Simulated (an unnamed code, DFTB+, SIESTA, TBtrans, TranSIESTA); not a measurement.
# hexatrienedithiolate between two Ag chains (relaxed at zero bias, lead layers held): electron transport, part 4 of 5

Aim: how much does the transmission of hexatrienedithiolate between two Ag chains (relaxed at zero bias, lead layers held) hang on the level of theory, and what does each level cost? The current runs along the third cell vector; the first and last atoms are layers of the leads.

SIESTA 5.4.2, the unnamed code, TranSIESTA 5.4.2, TBtrans 5.4.2 and DFTB+ 25.1; PBE, numerical atomic orbitals (DZP), PseudoDojo norm-conserving files converted to PSML; other levels are named step by step (the session's first sound run).

So far. Step 4 (Bulk run of the lead): SIESTA lists orbital radii in bohr. The longest on the lead's atoms, 6.90 bohr, is 3.65 Å, so two such orbitals overlap up to 7.30 Å; the nearest atoms of layers two apart are 10.64 Å apart. The projectors of the pseudopotentials let the Hamiltonian reach a little farther than the overlap. Step 5 (Self-consistent junction, 0 V, case PBE, DZP): The open region is not held to a fixed charge; it ends 0.035 electron over neutrality, which can shift levels.

**6. T(E) at 0 V, case PBE, DZP**

This step: PBE, numerical atomic orbitals (DZP), PseudoDojo norm-conserving files converted to PSML; open system by non-equilibrium Green functions (TBtrans 5.4.2).

T(E) comes from the Green function of the saved Hamiltonian with both leads attached, energy by energy.

TBT.fdf

```
TS.Voltage 0 eV
%block TBT.k
  1 0 0 0.0
  0 1 0 0.0
  0 0 1 0.0
%endblock TBT.k
%block TBT.Contour.line
  from -2.0125 eV to 2.0125 eV
  delta 0.025 eV
  method mid-rule
%endblock TBT.Contour.line
TBT.T.Bulk true
TBT.DOS.Gf true
TBT.T.Eig 3
TBT.Elecs.Eta 0.0001 eV
TBT.DOS.A true
TBT.Current.Orb true
%include DEV.fdf
```

Launch:

```console
$ OMP_NUM_THREADS=1 mpirun -n 2 tbtrans TBT.fdf > dzp.tbt0.out
```

Output:

```text
[set-up: chosen lines alone; mixer, timer, moment and ruler lines and repeats of a warning are left out throughout]
                           *  WELCOME TO TBtrans  *
reinit: Reading from file TBT.fdf
reinit: System Label: DEV
tbt: Number of transport k-points = 1
tbt: Electronic temperature (reference)             =  300.0000 K
tbt: No applied bias
tbt:           >> Electrodes <<
tbt: >> Left
tbt:   Chemical shift                               =    0.000000 eV
tbt:   Electronic temperature                       =  300.000000 K
tbt:   Electrode self-energy imaginary Eta          =  0.1000E-03 eV
tbt: >> Right
tbt:   Chemical shift                               =    0.000000 eV
tbt:   Electronic temperature                       =  300.000000 K
tbt:   Electrode self-energy imaginary Eta          =  0.1000E-03 eV
ts:              >> TBtrans contour <<
 Left principal cell is perfect!
 Right principal cell is perfect!
Region (18): [A]-device
  [ 4 -- 21 ]
  [ 1 -- 3 ]
  [ 4 -- 5 ]
  [ 22 -- 24 ]
  [ 20 -- 21 ]
Region (4): [TRI] device region
tbt: Estimated file size of DEV.TBT.nc: 14.092 MB
[...]
Currents (ensure entire Fermi function window):
Left -> Right, V [V] / I [A]:  0.00000     V /  0.00000     A
Left -> Right, V [V] / P [W]:  0.00000     V /  0.00000     W
```

Numbers from this step:

```
transmission at the Fermi level : 7.79e-6
open channels of the lead       : 0.9997
conductance                     : 7.85e-6 G₀
thermopower                     : 16.90 μV/K
```

One spin; set to 0 where a lead has no channel. Table of transmission by energy, zero at the Fermi level:

```
energy (eV)  transmission
     -2.000        0.0317
     -1.900        0.0423
     -1.800        0.0727
     -1.700         0.145
     -1.650         0.177
     -1.600        6.3e-6
     -1.500        2.1e-4
     -1.400             0
     -1.300             0
     -1.200             0
     -1.100        9.7e-7
     -1.000        1.6e-5
     -0.900        2.0e-5
     -0.800        2.2e-5
     -0.700        2.3e-5
     -0.600        2.3e-5
     -0.500        2.2e-5
     -0.400        1.9e-5
     -0.300        1.6e-5
     -0.200        1.3e-5
     -0.100        9.9e-6
      0.000        7.8e-6
      0.100        6.2e-6
      0.200        5.1e-6
      0.300        4.3e-6
      0.400        3.6e-6
      0.500        3.1e-6
      0.600        2.7e-6
      0.700        2.4e-6
      0.800        2.2e-6
      0.900        2.0e-6
      1.000        1.8e-6
      1.100        1.6e-6
      1.200        1.5e-6
      1.300        1.3e-6
      1.400        1.2e-6
      1.500        1.1e-6
      1.600        9.7e-7
      1.700        8.5e-7
      1.800        7.3e-7
      1.900        6.2e-7
      2.000        5.0e-7
```

Mulliken DOS an atom, one spin over height of the atomic layer and energy from the Fermi level.

log10 of the mean of each cell in states/eV. Values, 12 rows by 12 columns:
```
-1.1 -1.0 -1.7 -2.7 -2.9 -3.3 -3.3 -2.9 -2.7 -1.7 -1.0 -1.1
-1.2 -0.9 -1.6 -2.8 -2.9 -4.0 -4.0 -2.9 -2.8 -1.6 -0.9 -1.2
-1.2 -0.9 -1.6 -2.8 -2.9 -4.1 -4.1 -2.9 -2.8 -1.6 -0.9 -1.2
-1.2 -0.9 -1.5 -2.7 -2.9 -4.1 -4.1 -2.9 -2.7 -1.5 -0.9 -1.2
-1.0 -0.8 -1.4 -2.6 -2.8 -4.1 -4.1 -2.8 -2.6 -1.4 -0.8 -1.0
-0.7 -0.8 -1.3 -2.5 -2.6 -3.9 -3.9 -2.6 -2.5 -1.3 -0.8 -0.7
-0.4 -0.7 -1.1 -2.4 -2.5 -3.8 -3.8 -2.5 -2.4 -1.1 -0.7 -0.4
-0.2 -0.8 -1.1 -2.4 -2.4 -3.9 -3.9 -2.4 -2.4 -1.1 -0.8 -0.2
-0.4 -1.3 -1.2 -2.7 -2.6 -4.0 -4.0 -2.6 -2.7 -1.2 -1.3 -0.4
-1.5 -2.3 -2.0 -3.5 -3.3 -4.0 -4.0 -3.3 -3.5 -2.0 -2.3 -1.5
-0.1 -0.8 -1.0 -2.3 -2.1 -2.6 -2.6 -2.1 -2.3 -1.0 -0.8 -0.1
 0.4 -0.4 -0.7 -1.9 -1.8 -2.0 -2.0 -1.8 -1.9 -0.7 -0.4  0.4
```
Columns: height of the atomic layer (Å) from 9.28 to 26.8 (not evenly spaced); rows upwards: energy from the Fermi level (eV) from -2 to 2.

One spin. Open channels of the lead against energy, zero at the Fermi level:

energy (eV), open channels of the lead and a bar:
```
   -2.000       3.00 ##############################
   -1.900       3.00 ##############################
   -1.800       3.00 ##############################
   -1.700       3.00 ##############################
   -1.600       1.00 ##########
   -1.500       1.00 ##########
   -1.400       0.00 
   -1.300       0.00 
   -1.200       0.00 
   -1.100       0.99 ##########
   -1.000       1.00 ##########
   -0.900       1.00 ##########
   -0.800       1.00 ##########
   -0.700       1.00 ##########
   -0.600       1.00 ##########
   -0.500       1.00 ##########
   -0.400       1.00 ##########
   -0.300       1.00 ##########
   -0.200       1.00 ##########
   -0.100       1.00 ##########
    0.000       1.00 ##########
    0.100       1.00 ##########
    0.200       1.00 ##########
    0.300       1.00 ##########
    0.400       1.00 ##########
    0.500       1.00 ##########
    0.600       1.00 ##########
    0.700       1.00 ##########
    0.800       1.00 ##########
    0.900       1.00 ##########
    1.000       1.00 ##########
    1.100       1.00 ##########
    1.200       1.00 ##########
    1.300       1.00 ##########
    1.400       1.00 ##########
    1.500       1.00 ##########
    1.600       1.00 ##########
    1.700       1.00 ##########
    1.800       1.00 ##########
    1.900       1.00 ##########
    2.000       1.00 ##########
```

The density of states, device has structure finer than the step of the table below, so its rows give means over 0.1 eV, whole bins alone (the curve runs from -2 to 2 eV). Peaks (eV: height): -1.68: 7.96, 0.00: 3.04.

One spin; device region. Density of states, device against energy, zero at the Fermi level; means over each step:

energy (eV), density of states, device (states/eV) and a bar:
```
     -1.9       5.91 #######################
     -1.8       6.47 #########################
     -1.7       7.64 ##############################
     -1.6       3.80 ###############
     -1.5       1.60 ######
     -1.4       0.06 
     -1.3       0.01 
     -1.2       0.00 
     -1.1       0.14 #
     -1.0       0.57 ##
     -0.9       0.90 ####
     -0.8       1.24 #####
     -0.7       1.54 ######
     -0.6       1.77 #######
     -0.5       1.86 #######
     -0.4       1.81 #######
     -0.3       1.66 #######
     -0.2       1.46 ######
     -0.1       1.26 #####
      0.0       1.57 ######
      0.1       0.92 ####
      0.2       0.80 ###
      0.3       0.71 ###
      0.4       0.63 ##
      0.5       0.57 ##
      0.6       0.53 ##
      0.7       0.50 ##
      0.8       0.47 ##
      0.9       0.45 ##
      1.0       0.44 ##
      1.1       0.43 ##
      1.2       0.43 ##
      1.3       0.42 ##
      1.4       0.42 ##
      1.5       0.42 ##
      1.6       0.42 ##
      1.7       0.43 ##
      1.8       0.44 ##
      1.9       0.44 ##
```

The eigenchannel transmission by energy, zero at the Fermi level:

```
energy (eV)  channel 1  channel 2
     -2.000     0.0312     4.4e-4
     -1.800     0.0714    0.00126
     -1.600     6.2e-6     1.6e-7
     -1.400     1.3e-6     4.1e-9
     -1.200    2.2e-11    4.6e-12
     -1.000     1.6e-5    9.5e-13
     -0.800     2.2e-5    1.6e-13
     -0.600     2.3e-5    5.7e-14
     -0.400     1.9e-5    4.0e-14
     -0.200     1.3e-5    6.6e-14
```

The conductance is 7.9e-6 G0. At the Fermi level one eigenchannel carries it, with T = 7.8e-6. The thermopower is positive, since T(E) falls through the Fermi level. By hand: With G0 = 2e²/h = 77.48 µS, G = 7.9e-6 × 77.48 µS = 6.1e-4 µS, a resistance of 1.64 GΩ. Mott's formula S = −(π²k²T/3e) d ln T/dE has the factor 7.33 µV/K × eV at 300 K; T(−0.05 eV) = 8.76e-6 and T(+0.05 eV) = 6.96e-6 give a slope of -2.30 per eV and S ≈ 16.8 µV/K, against 16.9 from the full integral.

**7. The junction at zero bias, case basis SZ**

This step: PBE, numerical atomic orbitals (SZ), PseudoDojo norm-conserving files converted to PSML; open system by non-equilibrium Green functions (TranSIESTA 5.4.2).

Changed here: basis SZ. A smaller basis is cheaper as a rule and a larger one more complete; the conductance shows what that is worth. The electrode was run again at this level first.

DEV.fdf

```
SystemLabel DEV
NumberOfAtoms 24
NumberOfSpecies 4
%block ChemicalSpeciesLabel
  1 47 Ag
  2 16 S
  3 6 C
  4 1 H
%endblock ChemicalSpeciesLabel
LatticeConstant 1.0 Ang
%block LatticeVectors
  11.811589 0.000000 0.000000
  0.000000 9.000000 0.000000
  0.000000 0.000000 36.031157
%endblock LatticeVectors
AtomicCoordinatesFormat Ang
%block AtomicCoordinatesAndAtomicSpecies
  5.905794 4.500000 1.330000 1
  5.905794 4.500000 3.990000 1
  5.905794 4.500000 6.650000 1
  5.899837 4.500000 9.277741 1
  5.690111 4.499995 11.910055 1
  4.057657 4.499979 13.628517 2
  4.298972 4.499977 15.316742 3
  6.444007 4.499989 15.648546 4
  3.314216 4.499970 15.845030 4
  5.446048 4.499982 16.140455 3
  5.358378 4.499977 17.565877 3
  7.478139 4.499984 18.025990 4
  4.333456 4.499972 18.005163 4
  6.453221 4.499979 18.465290 3
  6.365542 4.499975 19.890695 3
  8.497376 4.499975 20.186126 4
  5.367596 4.499971 20.382604 4
  7.512634 4.499972 20.714420 3
  7.753940 4.499960 22.402632 2
  6.121472 4.499991 24.121095 1
  5.911747 4.500003 26.753416 1
  5.905794 4.500000 29.381157 1
  5.905794 4.500000 32.041157 1
  5.905794 4.500000 34.701157 1
%endblock AtomicCoordinatesAndAtomicSpecies
XC.Functional GGA
XC.Authors PBE
PAO.BasisSize SZ
PAO.EnergyShift 0.01 Ry
PAO.SplitNorm 0.15
Mesh.Cutoff 300 Ry
ElectronicTemperature 300 K
Spin non-polarized
MaxSCFIterations 200
SCF.MustConverge true
SCF.DM.Tolerance 0.002
SCF.H.Tolerance 0.03 eV
TS.SCF.DM.Tolerance 0.0001
TS.SCF.H.Tolerance 2.205e-04 Ry
SCF.Mixer.Method Pulay
SCF.Mixer.Weight 0.1
SCF.Mixer.History 10
WriteMullikenPop 1
%block kgrid.MonkhorstPack
  1 0 0 0.0
  0 1 0 0.0
  0 0 5 0.0
%endblock kgrid.MonkhorstPack
%block TS.Elecs
  Left
  Right
%endblock TS.Elecs
%block TS.Elec.Left
  HS ELEC.TSHS
  DM-init bulk
  chemical-potential Left
  semi-inf-direction -A3
  electrode-position 1
  bulk true
  Eta 0.0001 eV
  Out-of-core true
  tbt.Out-of-core false
%endblock TS.Elec.Left
%block TS.Elec.Right
  HS ELEC.TSHS
  DM-init bulk
  chemical-potential Right
  semi-inf-direction +A3
  electrode-position end -1
  bulk true
  Eta 0.0001 eV
  Out-of-core true
  tbt.Out-of-core false
%endblock TS.Elec.Right
%block TS.ChemPots
  Left
  Right
%endblock TS.ChemPots
%block TS.ChemPot.Left
  mu V/2
  contour.eq
    begin
      C-Left
      T-Left
    end
%endblock TS.ChemPot.Left
%block TS.Contour.C-Left
  part circle
  from -110.0 eV + V/2 to -10 kT + V/2
  points 40
  method g-legendre
%endblock TS.Contour.C-Left
%block TS.Contour.T-Left
  part tail
  from prev to inf
  points 10
  method g-fermi
%endblock TS.Contour.T-Left
%block TS.ChemPot.Right
  mu -V/2
  contour.eq
    begin
      C-Right
      T-Right
    end
%endblock TS.ChemPot.Right
%block TS.Contour.C-Right
  part circle
  from -110.0 eV - V/2 to -10 kT - V/2
  points 40
  method g-legendre
%endblock TS.Contour.C-Right
%block TS.Contour.T-Right
  part tail
  from prev to inf
  points 10
  method g-fermi
%endblock TS.Contour.T-Right
TS.Elecs.Neglect.Principal true
TS.Contours.Eq.Pole 2.5 eV
%block TS.Contours.nEq
  neq
%endblock TS.Contours.nEq
%block TS.Contour.nEq.neq
  part line
  from -|V|/2 - 5 kT to |V|/2 + 5 kT
  delta 0.02 eV
  method mid-rule
%endblock TS.Contour.nEq.neq
SaveElectrostaticPotential true
DM.UseSaveDM true
SolutionMethod transiesta
TS.Voltage 0 eV
TS.SCF.dQ.Converge false
TS.Contours.nEq.Eta 0.005 eV
```

Launch:

```console
$ OMP_NUM_THREADS=1 mpirun -n 2 siesta DEV.fdf > szp.scf0.out
```

Output:

```text
[...]
initatomlists: Number of atoms, orbitals, and projectors:     24   138   294
siesta: k-grid: Number of k-points = 3
ts: Voltage                                         =    0.0000 Volts
Attempting to read DM, EDM from TSDE file... Failed...
Attempting to read DM from file... Failed...
InitMesh: MESH = 128 x 96 x 384 = 4718592
[...]
iscf     Eharris(eV)        E_KS(eV)     FreeEng(eV)     dDmax    Ef(eV) dHmax(eV)
[...]
ts-scf:   15   -52371.179058   -52371.169550   -52371.169550  0.000850 -2.559781  0.021480
[...]
ts-q:   117.982    56.775     0.249    56.775     0.249  0.256E+00
ts-scf:   18   -52371.179592   -52371.180436   -52371.180436  0.000087 -2.559781  0.001020
[...]
SCF Convergence by DM+H criterion
max |DM_out - DM_in|         :     0.0000866329
max |H_out - H_in|      (eV) :     0.0010196758
     Q(TS) - Q(dev)          :     0.2561844217
SCF cycle converged after 18 iterations
Total charge                  [Q]  :    232.25618
Excess charge                [dQ]  :  2.56184E-01
siesta:         Total =  -43792.826907
siesta:         Fermi =      -2.559781
dhscf: Vacuum level (max, mean) =    2.632588    0.705826 eV
Job completed
```

This step gave:

```
orbitals                         : 138
excess charge of the open region : 0.256 e
```

The open region is not held to a fixed charge; it ends 0.26 electron over neutrality, which is much: levels can be shifted. The largest force on an atom between the electrode layers and over 3 Å from them is 3.8 eV/Å.

**8. T(E) at 0 V, case basis SZ**

This step: PBE, numerical atomic orbitals (SZ), PseudoDojo norm-conserving files converted to PSML; open system by non-equilibrium Green functions (TBtrans 5.4.2).

TBT.fdf is that of step 6.

Launch:

```console
$ OMP_NUM_THREADS=1 mpirun -n 2 tbtrans TBT.fdf > szp.tbt0.out
```

Output:

```text
[set-up: chosen lines alone; mixer, timer, moment and ruler lines and repeats of a warning are left out throughout]
                           *  WELCOME TO TBtrans  *
reinit: Reading from file TBT.fdf
reinit: System Label: DEV
tbt: Number of transport k-points = 1
tbt: Electronic temperature (reference)             =  300.0000 K
tbt: No applied bias
tbt:           >> Electrodes <<
tbt: >> Left
tbt:   Chemical shift                               =    0.000000 eV
tbt:   Electronic temperature                       =  300.000000 K
[...]
tbt:   Electronic temperature                       =  300.000000 K
tbt:   Electrode self-energy imaginary Eta          =  0.1000E-03 eV
ts:              >> TBtrans contour <<
 Left principal cell is perfect!
 Right principal cell is perfect!
Region (18): [A]-device
  [ 4 -- 21 ]
  [ 1 -- 3 ]
  [ 4 -- 5 ]
  [ 22 -- 24 ]
  [ 20 -- 21 ]
Region (4): [TRI] device region
tbt: Estimated file size of DEV.TBT.nc: 1.840 MB
[...]
Currents (ensure entire Fermi function window):
Left -> Right, V [V] / I [A]:  0.00000     V /  0.00000     A
Left -> Right, V [V] / P [W]:  0.00000     V /  0.00000     W
```

One spin. The transmission by energy, zero at the Fermi level:

```
energy (eV)  transmission
     -2.000       0.00249
     -1.900       0.00391
     -1.800       0.00604
     -1.700        0.0102
     -1.600        0.0216
     -1.500        0.0740
     -1.400         0.920
     -1.325         0.746
     -1.300         0.329
     -1.200        0.0308
     -1.100        0.0153
     -1.000        0.0105
     -0.900       0.00800
     -0.800       0.00868
     -0.700        0.0108
     -0.600        0.0173
     -0.500        2.6e-5
     -0.400        4.2e-5
     -0.300        3.3e-5
     -0.200        2.3e-5
     -0.100        1.6e-5
      0.000        1.1e-5
      0.100        8.3e-6
      0.200        6.3e-6
      0.300        5.0e-6
      0.400        4.1e-6
      0.500        3.5e-6
      0.600        3.0e-6
      0.700        2.6e-6
      0.800        2.4e-6
      0.900        2.1e-6
      1.000        2.0e-6
      1.100        1.8e-6
      1.200        1.7e-6
      1.300        1.6e-6
      1.400        1.5e-6
      1.500        1.5e-6
      1.600        1.4e-6
      1.700        1.4e-6
      1.800        1.3e-6
      1.900        1.3e-6
      2.000        1.3e-6
```

The conductance is 1.1e-5 G0, 46 % over that of the case PBE, DZP. At the Fermi level one eigenchannel carries it, with T = 1.1e-5. The thermopower is positive, since T(E) falls through the Fermi level.

(Part 4 of 5 ends here.)

[Logs are printed without paths, hosts, clocks, repeated set-up lines and the standing remarks that a program may print on its own settings, such as how far it seeks lower states.]

[Hosts, paths, dates, database ids (printed as entryN), source tags and the programs' standing remarks are cut or masked in the printed files.]

[The hand estimate by Mott's formula is printed only where it lies within 25 % of the full integral.]
